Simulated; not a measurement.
# Mg on V(100): change of the work function, part 4 of 5

Wanted: Δφ(θ) for Mg/V(100), starting from the hollow site.

Plane-wave DFT, LDA, built-in PAW.

So far, work function, upper face (eV): step 2 (the clean slab) 3.99; step 3 (21 atoms, coverage 0.25 ML, cell 2x2) 3.70; step 4 (22 atoms, coverage 0.5 ML, cell 2x2) 3.37; step 5 (6 atoms, coverage 1 ML, cell 1x1) 3.46.

**7. The slab at 0.25 ML, atoms frozen**

This step: plane-wave DFT, LDA, built-in PAW.

System of this step: MgV20 (Mg/V(100)). The cell holds 21 atoms: 20 V and 1 Mg. Cell: a = 6.040 Å, b = 6.040 Å, c = 25.781 Å, α = 90.0°, β = 90.0°, γ = 90.0°. Vacuum lies along c.

To see where the charge goes, the covered slab, the bare substrate and the adsorbate layer are each run at the same frozen positions and on the same grid.

File input.yaml:

```yaml
crystal:
  lattice:
    - [6.04, 0.0, 0.0]
    - [0.0, 6.04, 0.0]
    - [0.0, 0.0, 25.7807020447]
  atoms:
    - { symbol: V, position: [0.0, 0.0, 0.3490983288] }
    - { symbol: V, position: [0.25, 0.25, 0.4076692707] }
    - { symbol: V, position: [0.0023176485, 0.0023176485, 0.4607211944] }
    - { symbol: V, position: [0.25, 0.25, 0.5229754691] }
    - { symbol: V, position: [-0.0105999298, -0.0105999298, 0.5643745694] }
    - { symbol: V, position: [0.0, 0.5, 0.3490983288] }
    - { symbol: V, position: [0.25, 0.75, 0.4076692707] }
    - { symbol: V, position: [0.0023176485, 0.4976823515, 0.4607211944] }
    - { symbol: V, position: [0.25, 0.75, 0.5184870376] }
    - { symbol: V, position: [-0.0105999298, 0.5105999298, 0.5643745694] }
    - { symbol: V, position: [0.5, 0.0, 0.3490983288] }
    - { symbol: V, position: [0.75, 0.25, 0.4076692707] }
    - { symbol: V, position: [0.4976823515, 0.0023176485, 0.4607211944] }
    - { symbol: V, position: [0.75, 0.25, 0.5184870376] }
    - { symbol: V, position: [0.5105999298, -0.0105999298, 0.5643745694] }
    - { symbol: V, position: [0.5, 0.5, 0.3490983288] }
    - { symbol: V, position: [0.75, 0.75, 0.4076692707] }
    - { symbol: V, position: [0.4976823515, 0.4976823515, 0.4607211944] }
    - { symbol: V, position: [0.75, 0.75, 0.5156800231] }
    - { symbol: V, position: [0.5105999298, 0.5105999298, 0.5643745694] }
    - { symbol: Mg, position: [0.25, 0.25, 0.6344331648] }
kpoints:
  mp_grid: { grid: [5, 5, 1] }
hamiltonian:
  xc: lda
scf:
  occupations: { method: fermi_dirac, width: 0.1 }
  convergence: { dr2_threshold: 1.0e-08 }
efield:
  axis: 3
  dipole_correction: true
  ramp_position: 0.97
  ramp_width: 0.06
output:
  write_potential: true
  write_density: true
  volumetric_format: npy
```

Launch:

```sh
$ dft run input.yaml --threads 4 --pin off --max-ram 12288MiB --backend cpu --events-out ev --progress --plain --runs-dir out
```

Numbers of over 12 decimals in the logs are rounded to 6 here.

Output:

```text
[...]
Crystal: 21 atoms, lattice volume = 940.521 Å³
Basis set: ecut = 420 eV, 18379 PW (Γ)
Bands: 162, of which v1, the nominal top of the filled ones, is band 135 counted from 1 (134 counted from 0)
Symmetry: 8 space group operations
[...]
k-points: 6 of 25
[...]
SCF iter   1: F=—  HF=-59097.540655 eV  |F-HF|=—  |Δ(HF+E_count)|=         —  Δρ=2.07e-2  dr2=3.12e1  ethr=1.77e-3  p=0.165 e·Å  D=3.17e-2 V/Å  ΔV_dip=-0.82 eV  dr2_dipole=8.79e0  V_vac-E_F(+/−)=3.34/4.16 eV  ⟨swp⟩=11.7  Hψ=4622  notcnv=0
[...]
SCF iter  11: F=-59097.046498 eV  HF=-59097.046498 eV  |F-HF|=1.25e-8  |Δ(HF+E_count)|=   8.46e-9  Δρ=6.94e-7  dr2=5.08e-9  ethr=3.70e-12  p=0.074 e·Å  D=1.41e-2 V/Å  ΔV_dip=-0.36 eV  dr2_dipole=4.06e-13  V_vac-E_F(+/−)=3.70/4.06 eV  ⟨swp⟩=10.7  Hψ=2745  notcnv=0
SCF 1 converged in 11 iterations: F = -59097.046498 eV  dr2 = 5.08e-9
[...]
SCF converged after 11 iterations
Free energy (F): -59097.046498 eV
[...]
Internal energy: -59096.145053 eV  (E = F + TS)
E sigma→0 (E₀):  -59096.595776 eV
Entropy (-TS):   -0.901445 eV (-42.926 meV/atom)
Fermi energy:    2.253808 eV
Dipole field:    D = 0.014146 V/Å  (p = 0.073524 e·Å, saw-weighted, corrected)
Work function:   Φ+ = 3.6983 eV   Φ− = 4.0630 eV
[...]
--- Band table (eV; the first three rows and the last of 6) ---
  k-point 0: bands = [... 131 lower, 2.0132, 2.1725, 2.2810, 2.5001, 2.5001, 2.5946, 2.6275, 2.6275, ... 23 higher]
  k-point 1: bands = [... 131 lower, 2.0567, 2.1449, 2.1679, 2.2204, 2.4816, 2.5279, 2.6150, 2.6395, ... 23 higher]
  k-point 2: bands = [... 131 lower, 2.0848, 2.1719, 2.2099, 2.2533, 2.2738, 2.3232, 2.3948, 2.6015, ... 23 higher]
  k-point 5: bands = [... 131 lower, 1.7729, 1.7907, 1.8485, 1.8850, 2.1756, 2.2300, 2.3742, 2.4444, ... 23 higher]
```

Run time: 46 s. Hardware: 4 threads of Arm Neoverse V2, shared host; peak memory 3.1 GiB; 3 min of CPU time.

Reading the cycles: dr2 is the Hartree energy of the density residual (eV), the measure of convergence; HF is the Harris–Foulkes estimate of the energy, which meets the free energy F at convergence.

This step gave:

```
energy at zero smearing        : -59096.5958 eV
work function, upper face      : 3.698 eV
work function, lower face      : 4.063 eV
dipole along the normal        : 0.07352 e·Å
step between the vacuum levels : -0.3647 eV
```

The work function of the upper face is 3.70 eV.

**8. The substrate of the 0.25 ML cell alone**

System of this step: Mg/V(100), substrate alone, atoms held. The cell holds 20 atoms: 20 V. Cell: a = 6.040 Å, b = 6.040 Å, c = 25.781 Å, α = 90.0°, β = 90.0°, γ = 90.0°. Vacuum lies along c.

The second part, atoms unmoved.

Changes to input.yaml since step 7:

```diff
@@ -26,3 +26,2 @@
     - { symbol: V, position: [0.5105999298, 0.5105999298, 0.5643745694] }
-    - { symbol: Mg, position: [0.25, 0.25, 0.6344331648] }
 kpoints:
```

Output:

```text
[...]
Crystal: 20 atoms, lattice volume = 940.521 Å³
Basis set: ecut = 420 eV, 18379 PW (Γ)
Bands: 156, of which v1, the nominal top of the filled ones, is band 130 counted from 1 (129 counted from 0)
Symmetry: 8 space group operations
[...]
k-points: 6 of 25
[...]
SCF iter   1: F=—  HF=-57195.595645 eV  |F-HF|=—  |Δ(HF+E_count)|=         —  Δρ=1.95e-2  dr2=2.42e1  ethr=1.77e-3  p=0.050 e·Å  D=9.55e-3 V/Å  ΔV_dip=-0.25 eV  dr2_dipole=6.01e0  V_vac-E_F(+/−)=3.89/4.14 eV  ⟨swp⟩=10.8  Hψ=4277  notcnv=0
[...]
SCF iter  11: F=-57195.203986 eV  HF=-57195.203986 eV  |F-HF|=9.88e-9  |Δ(HF+E_count)|=   1.64e-9  Δρ=6.29e-7  dr2=8.01e-9  ethr=3.85e-12  p=0.009 e·Å  D=1.77e-3 V/Å  ΔV_dip=-0.05 eV  dr2_dipole=8.45e-10  V_vac-E_F(+/−)=4.02/4.07 eV  ⟨swp⟩=6.8  Hψ=3271  notcnv=0
SCF 1 converged in 11 iterations: F = -57195.203986 eV  dr2 = 8.01e-9
[...]
SCF converged after 11 iterations
Free energy (F): -57195.203986 eV
[...]
Internal energy: -57194.335686 eV  (E = F + TS)
E sigma→0 (E₀):  -57194.769836 eV
Entropy (-TS):   -0.868301 eV (-43.415 meV/atom)
Fermi energy:    1.926729 eV
Dipole field:    D = 0.001754 V/Å  (p = 0.009116 e·Å, saw-weighted, corrected)
Work function:   Φ+ = 4.0219 eV   Φ− = 4.0671 eV
[...]
--- Band table (eV; the first three rows and the last of 6) ---
  k-point 0: bands = [... 126 lower, 1.7448, 1.8522, 1.9510, 2.0601, 2.1814, 2.1814, 2.3277, 2.3277, ... 22 higher]
  k-point 1: bands = [... 126 lower, 1.7476, 1.7744, 1.8596, 1.9650, 1.9816, 2.2098, 2.2742, 2.3181, ... 22 higher]
  k-point 2: bands = [... 126 lower, 1.8253, 1.8476, 1.8972, 1.9086, 1.9321, 1.9518, 2.0207, 2.2962, ... 22 higher]
  k-point 5: bands = [... 126 lower, 1.4075, 1.4521, 1.4722, 1.5645, 1.5925, 1.9342, 2.1545, 2.1631, ... 22 higher]
```

Elapsed: 45 s, on 4 threads; peak memory 3 GiB; 2.9 min of CPU time.

This step gave:

```yaml
energy_at_zero_smearing: -57194.7698 eV
work_function_upper_face: 4.022 eV
work_function_lower_face: 4.067 eV
dipole_along_the_normal: 0.009116 e·Å
step_between_the_vacuum_levels: -0.04522 eV
```

The work function of the upper face is 4.02 eV.

**9. The adsorbate layer of the 0.25 ML cell alone**

System of this step: Mg/V(100), adsorbate layer alone, atoms held. The cell holds 1 atom: 1 Mg. Cell: a = 6.040 Å, b = 6.040 Å, c = 25.781 Å, α = 90.0°, β = 90.0°, γ = 90.0°. Vacuum lies along c.

The third part; a free layer of atoms may carry a moment, so spin is on.

input.yaml, the sections that differ from step 8:

```yaml
crystal:
  lattice:
    - [6.04, 0.0, 0.0]
    - [0.0, 6.04, 0.0]
    - [0.0, 0.0, 25.7807020447]
  atoms:
    - { symbol: Mg, position: [0.25, 0.25, 0.6344331648], spin: 1.0 }
magnetization:
  spin_polarized: true
# kpoints, hamiltonian, scf, efield, output: as in step 8
```

Output:

```text
[...]
Crystal: 1 atoms, lattice volume = 940.521 Å³
Basis set: ecut = 420 eV, 18379 PW (Γ)
Bands: 10, of which v1, the nominal top of the filled ones, is band 5 counted from 1 (4 counted from 0)
Symmetry: 8 space group operations
k-points: 6 of 25
[...]
Starting moments: Σ|m| = 1 μB on 1 of 1 site
[...]
SCF iter   1: F=—  HF=-1899.504125 eV  |F-HF|=—  |Δ(HF+E_count)|=         —  Δρ=1.58e-2 (↑1.58e-2 ↓1.50e-2)  dr2=2.65e-3  dr2_m=2.03e0  M=0.000 μB ∫|m|=0.042 μB  β_m=0.30  ethr=2.65e-5  p=0.000 e·Å  D=1.28e-8 V/Å  ΔV_dip=-0.00 eV  dr2_dipole=3.56e-14  V_vac-E_F(+/−)=3.31/3.31 eV  ⟨swp⟩=1.9  Hψ=1297  notcnv=0
[...]
spin=Collinear: Resta preconditioning applied to the charge; magnetization (m = ρ↑ − ρ↓) channel mixes plain (no charge-response kernel on spin).
SCF iter   2: F=—  HF=-1899.683443 eV  |F-HF|=—  |Δ(HF+E_count)|=   1.79e-1  Δρ=1.11e-2 (↑1.11e-2 ↓1.07e-2)  dr2=7.13e-4  dr2_m=1.02e0  M=0.000 μB ∫|m|=0.030 μB  β_m=0.30  ethr=2.65e-5  p=0.000 e·Å  D=4.69e-8 V/Å  ΔV_dip=-0.00 eV  dr2_dipole=1.37e-14  V_vac-E_F(+/−)=3.32/3.32 eV  ⟨swp⟩=1.6  Hψ=169  notcnv=0  κ⁻¹=1.0e0(r=1)
[...]
SCF iter   6: F=—  HF=-1899.853575 eV  |F-HF|=—  |Δ(HF+E_count)|=   1.14e-2  Δρ=2.73e-3 (↑2.72e-3 ↓2.73e-3)  dr2=2.41e-8  dr2_m=6.40e-2  M=0.000 μB ∫|m|=0.008 μB  β_m=0.30  ethr=7.31e-9  p=0.000 e·Å  D=3.81e-8 V/Å  ΔV_dip=-0.00 eV  dr2_dipole=1.39e-16  V_vac-E_F(+/−)=3.34/3.34 eV  ⟨swp⟩=3.1  Hψ=229  notcnv=0
[...]
spin-set hold released at iteration 6 (site moments contracting): the magnetisation degrees of freedom join the quasi-Newton model from the next iteration; the mixer history was flushed
SCF iter   7: F=—  HF=-1899.859321 eV  |F-HF|=—  |Δ(HF+E_count)|=   5.75e-3  Δρ=1.93e-3 (↑1.93e-3 ↓1.93e-3)  dr2=1.62e-8  dr2_m=3.21e-2  M=0.000 μB ∫|m|=0.006 μB  β_m=0.65  ethr=1.00e-10  p=0.000 e·Å  D=4.01e-8 V/Å  ΔV_dip=-0.00 eV  dr2_dipole=2.31e-16  V_vac-E_F(+/−)=3.34/3.34 eV  ⟨swp⟩=10.2  Hψ=770  notcnv=0
density mixer auto → msr1: gapped (density of states about μ 0.05 of a free-electron gas's, 38 screened modes)
SCF iter   8: F=—  HF=-1899.865128 eV  |F-HF|=—  |Δ(HF+E_count)|=   5.81e-3  Δρ=1.08e-5 (↑1.07e-5 ↓1.08e-5)  dr2=3.61e-9  dr2_m=9.99e-7  M=-0.000 μB ∫|m|=0.000 μB  β_m=0.82  ethr=1.00e-10  p=0.000 e·Å  D=5.33e-8 V/Å  ΔV_dip=-0.00 eV  dr2_dipole=2.91e-15  V_vac-E_F(+/−)=3.34/3.34 eV  ⟨swp⟩=5.5  Hψ=880  notcnv=0
[...]
SCF iter  11: F=-1899.865130 eV  HF=-1899.865130 eV  |F-HF|=3.64e-12  |Δ(HF+E_count)|=  5.45e-10  Δρ=1.10e-8 (↑1.10e-8 ↓1.05e-8)  dr2=1.31e-13  dr2_m=9.51e-13  M=0.000 μB ∫|m|=0.000 μB  ethr=3.73e-12  p=0.000 e·Å  D=3.20e-8 V/Å  ΔV_dip=-0.00 eV  dr2_dipole=2.32e-15  V_vac-E_F(+/−)=3.34/3.34 eV  ⟨swp⟩=1.0  Hψ=348  notcnv=0
SCF 1 converged in 11 iterations: F = -1899.865130 eV  dr2 = 1.31e-13
[...]
WARN: the starting moments were not kept: the SCF closed with an absolute magnetisation of 5.3e-7 μB, where they sum to 1 μB in size (1 site). That is at most 0.1 of that sum. Measured as dr2_m measures the in/out step, that magnetisation stands 1.4e-14 eV from none, at or under the dr2_threshold of 1.0e-8 eV: it is no larger than a step whose dr2_m would equal this threshold. The system may hold no moment; this SCF  [...]
SCF converged after 11 iterations
Magnetization: 0.0000 μB (5.0000 up, 5.0000 down)
Absolute magnetization: 0.0000 μB (∫|ρ↑−ρ↓|, with the PAW one-centre terms)
[...]
Per-site moments (μB) at R_I (Å): [(9.74399306342026e-8, 2.4915)]
Free energy (F): -1899.865130 eV
[...]
Internal energy: -1899.865127 eV  (E = F + TS)
E sigma→0 (E₀):  -1899.865129 eV
Entropy (-TS):   -0.000003 eV (-0.003 meV/atom)
Fermi energy:    -3.079172 eV
Dipole field:    D = 0.000000 V/Å  (p = 0.000000 e·Å, saw-weighted, corrected)
Work function:   Φ+ = 3.3360 eV   Φ− = 3.3360 eV
[...]
--- Band table (eV; the first three rows and the last of 12) ---
[...]
```

Wall time 6.1 s (4 threads); peak memory 0.9 GiB; 22 s of CPU time.

Numbers from this step:

```yaml
dipole_along_the_normal: 3.22e-7 e·Å
```

At this spacing and smearing the free layer keeps no moment.

**10. Where the charge went at 0.25 ML**

This step: plane-wave DFT, LDA, built-in PAW; density difference on adsorption.

The densities of the parts are taken from that of the whole and averaged over planes; the first moment of what is left gives the step in the potential.

This step gave:

| Quantity | Value |
| --- | --- |
| largest charge moved | 0.003264 e/Å² |
| potential step from the moved charge | -0.3188 eV |

The electron density difference oscillates, so the rows of the table below give means over windows of 0.5 Å about each position, cut where the curve ends. Its maxima inside the range that stand out by 2 % of the span (Å: e/Å³): 9.02: 2.0e-4, 10.60: 2.1e-4, 11.89: 7.4e-4, 13.18: -7.1e-4, 13.89: -5.5e-4, 14.47: -7.9e-4, 15.61: 0.00679. Its minima: 10.17: -1.5e-4, 11.46: -1.2e-4, 12.89: -0.00111, 13.61: -0.00130, 14.32: -0.00140, 14.90: -0.00324, 17.33: -0.00280.

Planar mean, whole system less its parts. The electron density difference by z; means over each step:

| z (Å) | electron density difference (e/Å³) |
| --- | --- |
| 4.0 | 4.5e-7 |
| 4.5 | 1.2e-6 |
| 5.0 | 3.0e-6 |
| 5.5 | 6.8e-6 |
| 6.0 | 1.4e-5 |
| 6.5 | 2.4e-5 |
| 7.0 | 2.6e-5 |
| 7.5 | -1.4e-5 |
| 8.0 | -1.2e-4 |
| 8.5 | -9.3e-5 |
| 9.0 | 1.5e-4 |
| 9.5 | 3.8e-5 |
| 10.0 | -9.6e-5 |
| 10.5 | 1.0e-4 |
| 11.0 | -4.1e-7 |
| 11.5 | 6.6e-5 |
| 12.0 | 5.8e-4 |
| 12.5 | -4.5e-4 |
| 13.0 | -9.4e-4 |
| 13.5 | -0.00110 |
| 14.0 | -8.8e-4 |
| 14.5 | -0.00123 |
| 15.0 | -1.0e-3 |
| 15.5 | 0.00578 |
| 16.0 | 0.00442 |
| 16.5 | 0.00111 |
| 17.0 | -0.00204 |
| 17.5 | -0.00244 |
| 18.0 | -0.00126 |
| 18.5 | -4.8e-4 |
| 19.0 | -1.5e-4 |
| 19.5 | -4.1e-5 |
| 20.0 | -8.6e-6 |
| 20.5 | -1.1e-6 |
| 21.0 | 2.3e-7 |

Planar mean, whole system less its parts. Electrons moved below z against z:

| z (Å) | electrons moved below z (e/Å²) |
| --- | --- |
| 4.0 | 2.5e-7 |
| 4.5 | 6.7e-7 |
| 5.0 | 1.7e-6 |
| 5.5 | 4.3e-6 |
| 6.0 | 9.8e-6 |
| 6.5 | 2.0e-5 |
| 7.0 | 3.4e-5 |
| 7.5 | 3.8e-5 |
| 8.0 | -3.6e-7 |
| 8.5 | -7.2e-5 |
| 9.0 | -2.5e-5 |
| 9.5 | 2.0e-5 |
| 10.0 | -7.7e-6 |
| 10.5 | -3.7e-6 |
| 11.0 | 2.6e-5 |
| 11.5 | 1.2e-6 |
| 12.0 | 2.7e-4 |
| 12.5 | 2.9e-4 |
| 13.0 | -2.1e-4 |
| 13.5 | -6.8e-4 |
| 14.0 | -0.00112 |
| 14.5 | -0.00167 |
| 15.0 | -0.00274 |
| 15.5 | -7.4e-4 |
| 16.0 | 0.00212 |
| 16.5 | 0.00321 |
| 17.0 | 0.00267 |
| 17.5 | 0.00134 |
| 18.0 | 5.0e-4 |
| 18.5 | 1.6e-4 |
| 19.0 | 4.1e-5 |
| 19.5 | 8.6e-6 |
| 20.0 | 1.1e-6 |
| 20.5 | -2.1e-7 |

[end of part 4 of 5]

[Logs are printed without paths, hosts, clocks, repeated set-up lines and the standing remarks that a program may print on its own settings, such as how far it seeks lower states.]

[Hosts, paths, dates, database ids (printed as entryN), source tags and the programs' standing remarks are cut or masked in the printed files.]

[Maps of the electrostatic potential energy from the program leave out the sawtooth potential of an applied field or a dipole correction, so their vacuum need not be flat; planar profiles and work functions include it.]
